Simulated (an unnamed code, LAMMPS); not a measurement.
# A frame of liquid K(F,Br) from 1100 K, run at 300 K (94 atoms) in motion, part 2 of 2

How do the atoms of a frame of liquid K(F,Br) from 1100 K, run at 300 K (94 atoms) move, and what local order do they keep?

unnamed code; Kohn-Sham DFT, PBE, PAW (set soft_2), plane waves.

The cell: 47 K, 18 F and 29 Br. The network of bonds at the start is that of the classical potential that made the cell. The cell was made at 1100 K but the dynamics is set to 300 K: the trajectory isn't one at 1100 K. The ion parameters were fitted for water, not for melts. Only the Γ point is sampled, in a cell whose shortest periodic width is 15 Å.

So far: Set-up; How the cell was made; Dynamics started at 300 K.

**3. Dynamics started at 300 K (continued)**

The trajectory, sampled:

```csv
time (fs),T (K),potential (meV/atom),conserved (meV/atom)
0.0,300,0.0,0.00
3.0,307,-0.9,0.00
6.0,318,-2.2,0.00
10.0,335,-4.4,0.00
13.0,349,-6.4,0.00
16.0,366,-8.5,0.00
19.0,382,-10.6,0.00
22.0,399,-12.9,0.00
26.0,421,-15.8,0.00
29.0,436,-17.9,0.00
32.0,449,-19.8,0.00
35.0,460,-21.6,0.00
38.0,470,-23.2,0.00
42.0,480,-25.0,0.00
45.0,485,-26.1,0.00
48.0,488,-27.2,0.00
```

Mean square displacement from the first frame to the last: K 0.054 Å², F 0.12 Å², Br 0.024 Å².

Table of mean square displacement by time lag:

```csv
time lag (fs),Br (Å²),F (Å²),K (Å²)
1.00,1.1e-5,6.0e-5,2.6e-5
2.00,4.4e-5,2.4e-4,1.0e-4
3.00,9.9e-5,5.4e-4,2.3e-4
4.00,1.8e-4,9.7e-4,4.1e-4
5.00,2.7e-4,0.00152,6.5e-4
6.00,3.9e-4,0.00220,9.3e-4
7.00,5.4e-4,0.00300,0.00127
8.00,7.0e-4,0.00392,0.00165
9.00,8.9e-4,0.00497,0.00209
10.00,0.00109,0.00614,0.00258
11.00,0.00132,0.00744,0.00311
12.00,0.00157,0.00886,0.00370
13.00,0.00184,0.0104,0.00434
14.00,0.00213,0.0121,0.00502
15.00,0.00245,0.0139,0.00576
16.00,0.00278,0.0158,0.00654
17.00,0.00314,0.0178,0.00737
18.00,0.00352,0.0199,0.00825
19.00,0.00391,0.0222,0.00918
20.00,0.00433,0.0246,0.0101
21.00,0.00477,0.0271,0.0112
22.00,0.00523,0.0297,0.0122
23.00,0.00571,0.0323,0.0133
24.00,0.00621,0.0351,0.0145
```

Over the second half of 48 fs the temperature averages 458 K, rising from about 423 to 485 K (means over the first and last quarter of that half). The conserved energy stays within 0.0041 meV/atom, peak to peak. From first frame to last F has the largest mean square displacement, 0.12 Å² at the end; the farthest move is 0.61 Å. The mean temperature of 458 K lies well off the 300 K of the input, so the thermostat hasn't yet brought the run to equilibrium. The run spans 0.05 ps, too short for its means to be equilibrium values.

**4. Distances and neighbours late in the run**

The g(r) is a mean over the second half.

Density 2.01 g/cm³, 39.52 Å³ an atom.

Mean of 14 frames. Pair distribution functions g(r), in bins of 0.2 Å:

```csv
r (Å),total,K-K,K-Br,K-F,Br-Br,Br-F,F-F
2.20,0.02,0.00,0.00,0.10,0.00,0.00,0.00
2.40,0.84,0.00,0.00,4.38,0.00,0.00,0.00
2.60,1.35,0.00,0.00,7.01,0.00,0.00,0.00
2.80,0.57,0.00,0.13,2.73,0.00,0.00,0.16
3.00,1.11,0.05,2.17,2.04,0.00,0.00,0.88
3.20,1.66,0.31,3.99,1.63,0.00,0.00,1.07
3.40,1.04,0.21,2.73,0.45,0.00,0.00,1.44
3.60,0.95,0.81,1.81,0.17,0.00,0.90,1.41
3.80,0.95,1.75,1.18,0.19,0.00,0.73,0.68
4.00,1.10,1.48,1.27,0.11,0.60,1.76,1.56
4.20,1.17,1.34,0.77,0.10,2.08,1.84,4.32
4.40,1.25,1.96,0.55,0.57,2.21,1.74,1.70
4.60,1.06,1.29,0.71,0.41,1.17,2.17,1.79
4.80,0.96,1.30,0.54,0.54,1.84,1.23,1.08
5.00,0.88,0.96,0.67,0.81,1.34,1.08,0.68
5.20,0.96,1.18,0.71,0.57,1.70,1.38,0.51
5.40,0.89,0.96,0.65,0.92,1.47,1.03,0.38
5.60,0.98,1.00,0.57,1.27,0.97,1.50,1.11
5.80,0.98,1.04,0.83,1.41,0.86,0.95,0.15
6.00,1.01,0.92,0.96,1.36,0.87,0.89,1.06
6.20,0.96,0.84,0.94,1.50,0.96,0.67,0.10
6.40,0.96,1.02,1.02,1.07,0.92,0.70,0.40
6.60,1.01,1.01,1.07,1.16,0.92,0.84,0.57
6.80,1.01,0.56,1.52,1.17,0.85,0.72,0.26
7.00,0.96,0.75,0.95,1.33,0.98,0.79,1.05
7.20,0.98,0.81,1.31,1.08,0.45,0.55,1.36
7.40,1.04,1.03,1.27,0.98,0.53,0.89,1.23
7.60,1.01,1.11,1.12,0.73,1.11,0.94,0.95
```

**5. Single point at the last frame**

The last frame is solved once more, with the analyses that the dynamics left out.

Input file input.yaml:

```yaml
crystal:
  lattice:
    - [15.4877, 0.0, 0.0]
    - [0.0, 15.4877, 0.0]
    - [0.0, 0.0, 15.4877]
  atoms:
    - { symbol: K, position: [0.43671, 0.42111, 0.45939] }
    - { symbol: K, position: [0.07542, 0.20972, 0.18976] }
    - { symbol: K, position: [0.64024, 0.09872, 0.53195] }
    - { symbol: K, position: [0.96999, 0.82579, 0.05584] }
    - { symbol: K, position: [0.64244, 0.53056, 0.52564] }
    - { symbol: K, position: [0.28874, 0.23844, 0.23024] }
    - { symbol: K, position: [0.87478, 0.03991, 0.37464] }
    - { symbol: K, position: [0.08405, 0.56799, 0.17773] }
    - { symbol: K, position: [0.83524, 0.10752, 0.03815] }
    - { symbol: K, position: [0.6777, 0.28897, 0.33022] }
    - { symbol: K, position: [0.66601, 0.42243, 0.7677] }
    - { symbol: K, position: [0.2363, 0.7934, 0.89034] }
    - { symbol: K, position: [0.46283, 0.18978, 0.02775] }
    - { symbol: K, position: [0.56475, 0.73133, 0.33749] }
    - { symbol: K, position: [0.50301, 0.13781, 0.7293] }
    - { symbol: K, position: [0.67785, 0.65109, 0.99076] }
    - { symbol: K, position: [0.39414, 0.37026, 0.68983] }
    - { symbol: K, position: [0.84056, 0.53893, 0.78661] }
    - { symbol: K, position: [0.68829, 0.87035, 0.54194] }
    - { symbol: K, position: [0.86629, 0.12549, 0.6636] }
    - { symbol: K, position: [0.17026, 0.7758, 0.53624] }
    - { symbol: K, position: [0.23033, 0.97335, 0.28198] }
    - { symbol: K, position: [0.8992, 0.35969, 0.63276] }
    - { symbol: K, position: [0.38293, 0.06695, 0.42808] }
    - { symbol: K, position: [0.27305, 0.35518, 0.98344] }
    - { symbol: K, position: [0.94107, 0.93289, 0.53996] }
    - { symbol: K, position: [0.17655, 0.4382, 0.41012] }
    - { symbol: K, position: [0.42474, 0.61847, 0.66322] }
    - { symbol: K, position: [0.07461, 0.5613, 0.88662] }
    - { symbol: K, position: [0.8234, 0.67661, 0.18629] }
    - { symbol: K, position: [0.86123, 0.43894, 0.07157] }
    - { symbol: K, position: [0.91305, 0.65109, 0.53225] }
    - { symbol: K, position: [0.16471, 0.22473, 0.54835] }
    - { symbol: K, position: [0.03054, 0.30792, 0.84369] }
    - { symbol: K, position: [0.29859, 0.68881, 0.27349] }
    - { symbol: K, position: [0.61367, 0.51383, 0.27911] }
    - { symbol: K, position: [0.15968, 0.44321, 0.64669] }
    - { symbol: K, position: [0.51713, 0.89549, 0.06387] }
    - { symbol: K, position: [0.39106, 0.58194, 0.98927] }
    - { symbol: K, position: [0.68261, 0.31495, 0.9907] }
    - { symbol: K, position: [0.09368, 0.06333, 0.72948] }
    - { symbol: K, position: [0.41258, 0.91533, 0.78883] }
    - { symbol: K, position: [0.00485, 0.83488, 0.77508] }
    - { symbol: K, position: [0.69588, 0.84708, 0.8356] }
    - { symbol: K, position: [0.01542, 0.79376, 0.31386] }
    - { symbol: K, position: [0.1559, 0.98568, 0.0015] }
    - { symbol: K, position: [0.9884, 0.29205, 0.43162] }
    - { symbol: F, position: [0.31517, 0.10525, 0.29563] }
    - { symbol: F, position: [0.51002, 0.47632, 0.64412] }
    - { symbol: F, position: [0.00381, 0.21902, 0.66193] }
    - { symbol: F, position: [0.78263, 0.999, 0.50563] }
    - { symbol: F, position: [0.06591, 0.37136, 0.52758] }
    - { symbol: F, position: [0.08362, 0.86385, 0.93061] }
    - { symbol: F, position: [0.7207, 0.56426, 0.15886] }
    - { symbol: F, position: [0.11378, 0.27427, 0.32748] }
    - { symbol: F, position: [0.26725, 0.37808, 0.56209] }
    - { symbol: F, position: [0.55105, 0.58997, 0.40414] }
    - { symbol: F, position: [0.62471, 0.4179, 0.39977] }
    - { symbol: F, position: [0.78458, 0.47301, 0.66294] }
    - { symbol: F, position: [0.2032, 0.82049, 0.32338] }
    - { symbol: F, position: [0.98002, 0.43318, 0.74604] }
    - { symbol: F, position: [0.77646, 0.44226, 0.92933] }
    - { symbol: F, position: [0.9778, 0.69609, 0.14463] }
    - { symbol: F, position: [0.98893, 0.79842, 0.48765] }
    - { symbol: F, position: [0.9635, 0.96098, 0.69576] }
    - { symbol: Br, position: [0.59202, 0.97173, 0.6969] }
    - { symbol: Br, position: [0.79846, 0.23132, 0.48963] }
    - { symbol: Br, position: [0.2917, 0.47795, 0.83039] }
    - { symbol: Br, position: [0.48745, 0.69927, 0.84475] }
    - { symbol: Br, position: [0.10166, 0.65938, 0.71531] }
    - { symbol: Br, position: [0.51593, 0.35753, 0.90717] }
    - { symbol: Br, position: [0.98139, 0.53734, 0.35633] }
    - { symbol: Br, position: [0.90765, 0.68463, 0.91991] }
    - { symbol: Br, position: [0.00851, 0.09359, 0.93234] }
    - { symbol: Br, position: [0.48274, 0.21845, 0.51279] }
    - { symbol: Br, position: [0.75022, 0.7126, 0.69175] }
    - { symbol: Br, position: [0.31047, 0.61991, 0.48813] }
    - { symbol: Br, position: [0.08663, 0.40487, 0.00886] }
    [... 10 atom lines left out ...]
    - { symbol: Br, position: [0.29736, 0.15288, 0.6987] }
    - { symbol: Br, position: [0.85927, 0.26146, 0.16799] }
    - { symbol: Br, position: [0.97226, 0.01132, 0.19435] }
    - { symbol: Br, position: [0.77514, 0.79991, 0.38694] }
    - { symbol: Br, position: [0.22105, 0.68189, 0.05147] }
    - { symbol: Br, position: [0.36181, 0.94415, 0.97302] }
kpoints:
  mp_grid: { grid: [1, 1, 1] }
hamiltonian:
  xc: pbe
scf:
  occupations: { method: fixed }
output:
  forces: true
  stress: true
  populations: true
  dos:
    method: { smearing: { sigma: 0.15 } }
    de: 0.1
    projected: { site_lists: { Br: [Br], F: [F], K: [K] } }
  eigenvalues: true
  write_density: true
  write_potential: true
  volumetric_format: npy
```

On the command line:

```
$ dft run input.yaml --threads 4 --pin off --max-ram 8192MiB --backend cpu --events-out ev --progress --plain --runs-dir out
```

Numbers of over 12 decimals in the logs are rounded to 6 here.

Output:

```text
[...]
Crystal: 94 atoms, lattice volume = 3715.017 Å³
Basis set: ecut = 420 eV, 72599 PW (Γ), exchange–correlation on 216×216×216 points (8 copies of the dense FFT grid, shifted against one another)
Bands: 470, of which v1, the nominal top of the filled ones, is band 376 counted from 1 (375 counted from 0)
Symmetry: 1 space group operations
[...]
k-points: 1
[...]
SCF iter   1: F=—  HF=-167671.248673 eV  |F-HF|=—  |Δ(HF+E_count)|=         —  Δρ=8.40e-4  dr2=8.13e-2  ethr=1.77e-3  ⟨swp⟩=5.0  Hψ=1483  notcnv=0  defer=88
[...]
SCF iter   9: F=-167671.241191 eV  HF=-167671.241191 eV  |F-HF|=3.02e-8  |Δ(HF+E_count)|=   2.07e-7  Δρ=1.33e-6  dr2=4.61e-8  ethr=1.33e-11  ⟨swp⟩=27.0  Hψ=4887  notcnv=0
SCF 1 converged in 9 iterations: F = -167671.241191 eV  dr2 = 4.61e-8
[...]
WARN: The input density's exchange-correlation potential varies sharply where the density is thin. Do not read a vacuum level from v_tot or v_xc, or from such a field of the output density. On a cell that repeats whose density bears no net charge and no dipole along the vacuum's axis use v_es (v_loc + v_h of the components); [...]
SCF converged after 9 iterations
Free energy (F): -167671.241191 eV
[...]
Internal energy: -167671.241191 eV  (E = F + TS)
E sigma→0 (E₀):  -167671.241191 eV
Fermi energy:    0.144260 eV
[...]
--- Forces (eV/Å), atoms counted from 1 ---
  atom   1  K      0.29029266     0.25685382     0.04148047
  atom   2  K     -0.44425128     0.00480392    -0.20420774
  atom   3  K      0.47581171    -0.19168867    -0.12099181
  atom   4  K      0.16602268     0.11017243    -0.40394247
  atom   5  K      0.02103635    -0.33929797     0.14035530
  atom   6  K      0.01251928     0.54525018     0.07530943
  atom   7  K     -0.40140634     0.14098513    -0.11382030
  atom   8  K      0.04246564     0.08367348    -0.30891160
  atom   9  K     -0.06671945    -0.32790401     0.03805759
  atom  10  K      0.06495775    -0.02957944     0.04912551
  atom  11  K     -0.22657412    -0.05851705    -0.18948512
  atom  12  K     -0.32681264    -0.06944156    -0.06991674
  atom  13  K     -0.09924141     0.07032801     0.10837878
  atom  14  K      0.04693220     0.19676167    -0.14074248
[...]
atom  93  Br    -0.24628318    -0.28337468     0.20998839
  atom  94  Br    -0.64299980     0.21018616    -0.04001147
  max |Σ_I F_I| component: 3.12e-5 eV/Å
--- Stress (GPa, compression-positive) ---
       -0.407237      -0.015649       0.123718
       -0.015649       0.079015      -0.056014
        0.123718      -0.056014      -0.465103
  P = ⅓ Tr σ = -0.2644 GPa (-2.644 kbar)
--- Band table (eV) ---
[...]
--- Löwdin populations: 94 sites ---
  site symbol       q [e]
     0      K      8.1839
     1      K      8.2102
     2      K      8.2281
[...]
93     Br      7.6878
  spilling = 0.004287 (of n_electrons = 752.000000)
```

It took 73 s on 4 threads of AMD EPYC 7R43, shared host; peak memory 4.6 GiB; 4.6 min of CPU time.

The program notes that the exchange-correlation potential is rough where the density is thin.

Read from the output:

```yaml
free_energy: -167671.2412 eV
free_energy_per_atom: -1783.7366 eV/atom
scf_cycles: 9
pressure: -0.2644 GPa
r_m_s_force_component: 0.2593 eV/Å
longest_force: 0.9746 eV/Å
fermi_energy: 0.1443 eV
spacing_of_highest_filled_and_lowest_empty_level: 3.331 eV
spilling_of_the_projection: 0.004287
```

Length of the force by element:

```csv
element,coordination,atoms,mean length of the force (eV/Å),spread,least,most
Br,all,29,0.373,0.188,0.0804,0.843
F,all,18,0.490,0.230,0.163,0.942
K,all,47,0.376,0.204,0.0686,0.975
```

Löwdin charges by element (they lack the spilled electrons, 0.034 e an atom on average):

```csv
element,coordination,atoms,mean charge (e),spread,least,most
Br,all,29,-0.683,0.0102,-0.714,-0.664
F,all,18,-0.798,0.0049,-0.813,-0.789
K,all,47,0.796,0.0295,0.746,0.864
```

Density of states as counts of states in windows of 1 eV (from the Fermi level), total and the larger projections:

```csv
from (eV),to (eV),total,Br p,F p,K s,Br s,K p
-14,-13,9.8,0.0,0.0,0.4,6.1,3.2
-13,-12,180.0,0.4,0.2,2.4,38.7,138.2
-12,-11,141.0,0.3,0.5,0.4,10.2,129.4
-11,-10,9.2,0.0,0.1,0.0,0.1,9.0
-10,-3,0.0,0.0,0.0,0.0,0.0,0.0
-3,-2,3.3,0.0,3.1,0.0,0.0,0.0
-2,-1,134.1,41.1,86.8,3.6,0.1,0.8
-1,0,142.3,123.4,14.5,2.4,0.1,0.6
0,1,2.3,2.3,0.0,0.0,0.0,0.0
1,3,0.0,0.0,0.0,0.0,0.0,0.0
3,4,2.3,0.0,0.0,1.9,0.2,0.0
4,5,22.9,1.3,0.2,17.1,1.1,0.1
```

With fixed occupations the program's Fermi level is the highest filled level; weight inside the gap is the broadening of levels at its edges.

Between -26 and -14 eV lie 36 more states.

The stored curve holds about 658 of the 752 electrons; the rest, give or take the few that broadening carries across the Fermi level, lie in deeper levels below its range.

The levels nearest the highest filled one (over half full), pooled over k-points and spins:

```csv
level less the highest filled one (eV),occupation
-0.222,2
-0.215,2
-0.125,2
-0.0899,2
-0.0853,2
0,2
3.33,0
4.12,0
4.24,0
4.26,0
4.32,0
4.41,0
```

Electrostatic potential energy in the bc plane at fractional x = 0.075, with atoms of K and F and Br within 0.2 Å of it. With pseudopotentials it is smooth inside the atoms' cores, unlike the true potential.

Ten even steps from '0' (-40 eV) to '9' (7 eV), each cell a mean:
```
99999999999999984113799988899999999997689999
99988899999999998889997533589999999961029999
99999999999877788999985100168999999997689999
99999999998753368999987422479999999999999999
98888999998876678999999888899999999888899999
75224789999998899999999999975468999888899998
62001689999999999999999999830006999988999998
86446899999999999999999999962137999999999999
99889999999999999999999999999999999999999999
99999999999999999999999999999999999999999999
99999999999999953489999999999999999999999999
98668999999999820179999999999999999999999999
60001799999999998999999999999999999999999999
60001799999999999999999999999999999999999999
97668999999999999999999999999999999999999999
99999999999879999999999999999999887788999999
99999999999879999999999999999999887678999999
99999998888999999999999988899999988888999999
99999985212589999999998643578999999999999999
99999873000378999999987200058999999999999999
99999987545789999999998522378999999999999999
99999999988999999999999888899999999999999999
99999999999999986335899999999999999999999999
89999999999999960000589999999999999999999988
```
Columns run along b (15.5 Å; values clipped at the 3rd and 97th percentile), rows up along c (15.5 Å). Atoms in or near the plane, at fractional coordinates: K at (0.21, 0.19), K at (0.57, 0.18), K at (0.56, 0.89), F at (0.37, 0.53), F at (0.86, 0.93), Br at (0.40, 0.01), Br at (0.06, 0.45).

Valence density in the bc plane at fractional x = 0.075, with atoms of K and F and Br within 0.2 Å of it. It is the smooth field of the valence electrons, not physical close to the nuclei.

Ten steps, logarithmic in the rise over the least value, from '0' (0.00 × 1e0 e/Å³) to '9' (9.53 × 1e0 e/Å³), each cell a mean:
```
11233221000001235555421111100000000136652111
12334321000001122332213566521000000269984200
01223221000134321100014788741000000146652100
00011100001356542000013566531000000011110000
01221000000234431000000122112211000122100000
35665310000001100000000001244443211122100000
46776410000000000000000002355554310011000001
24554210111100000000000001345554210000000000
00110000111100000001100000122321100000000000
00000000000000122211000000000000000000000000
01111000000001478742000000000000000000000000
23443210000002489852000000000000001100000001
45445421000001234421000000000000000100000012
45445421000011100000000000000000000000000012
23443210001222100000011111000000000000000001
01111000013554210000011111100000012321000000
00000000013554210000001111000000123431000000
00000001232221000000000111100000012210000000
11000025676520000000002466531000000000000000
11100136787630000000013678752000000000000001
00000013565310000000002566631000000000000000
00000000010000011222100122100000000000000000
00000000000000134554321000000000000000000000
11111100000001245445431000000000000001110011
```
Columns run along b (15.5 Å), rows up along c (15.5 Å). Atoms in or near the plane, at fractional coordinates: K at (0.21, 0.19), K at (0.57, 0.18), K at (0.56, 0.89), F at (0.37, 0.53), F at (0.86, 0.93), Br at (0.40, 0.01), Br at (0.06, 0.45).

Mean Löwdin charges: Br -0.68, F -0.80, K +0.80 e (they miss 0.43 % of the electrons, so they add up to more than the cell's charge). The largest share in the top eV of filled states is Br p (88 % of the projected weight), and in the lowest eV of empty states K s (85 % of the projected weight).

A closer look about K22, whose charge lies farthest from its element's mean: 11 atoms, nearest first, numbered in the order of the input, with positions taken from that point.

```csv
atom,x,y,z,distance (Å),Löwdin charge (e),Fx,Fy,Fz (eV/Å)
K22,0.00,0.00,0.00,0.00,0.86,-0.34,-0.28,-0.01
F48,1.31,2.04,0.21,2.44,-0.81,-0.05,-0.24,0.03
F60,-0.42,-2.37,0.64,2.49,-0.80,-0.27,-0.17,0.02
K24,2.36,1.45,2.26,3.58,0.81,0.23,-0.13,0.32
Br86,-2.56,1.33,2.63,3.91,-0.67,0.34,0.16,-0.07
Br91,-4.00,0.59,-1.36,4.26,-0.68,0.23,-0.26,-0.15
K6,0.90,4.11,-0.80,4.28,0.82,0.01,0.55,0.08
K45,-3.33,-2.78,0.49,4.37,0.82,0.11,-0.05,0.21
K46,-1.15,0.19,-4.34,4.50,0.78,0.09,-0.03,0.04
K35,1.06,-4.41,-0.13,4.53,0.79,-0.11,0.10,0.02
K2,-2.40,3.66,-1.43,4.60,0.79,-0.44,0.00,-0.20
```

**6. Outcome**

```yaml
mean_temperature_second_half: 458.4 K
temperature_swing_second_half: 24.03 K
mean_pressure_second_half: -0.1794 GPa
slope_of_the_conserved_energy_against_time_by_least_squares: -0.0908 meV/atom/ps
free_energy_per_atom: -1783.7366 eV/atom
pressure: -0.2644 GPa
r_m_s_force_component: 0.2593 eV/Å
spacing_of_highest_filled_and_lowest_empty_level: 3.331 eV
wall_time_of_the_2_dft_runs: 21 min
```

**Reading.** Over the second half of 48 fs the temperature averages 458 K, rising from about 423 to 485 K (means over the first and last quarter of that half). The conserved energy stays within 0.0041 meV/atom, peak to peak. The mean temperature of 458 K lies well off the 300 K of the input, so the thermostat hasn't yet brought the run to equilibrium. The run spans 0.05 ps, too short for its means to be equilibrium values. The highest filled and lowest empty levels differ by 3.33 eV (at Γ alone); a semilocal functional tends to put such gaps too low. In a disordered cell it changes from sample to sample and from frame to frame.

**Limits.** The pressure of a single frame lacks the kinetic term, about 0.16 GPa here.

[Logs are printed without paths, hosts, clocks, repeated set-up lines and the standing remarks that a program may print on its own settings, such as how far it seeks lower states.]

[Hosts, paths, dates, database ids (printed as entryN), source tags and the programs' standing remarks are cut or masked in the printed files.]
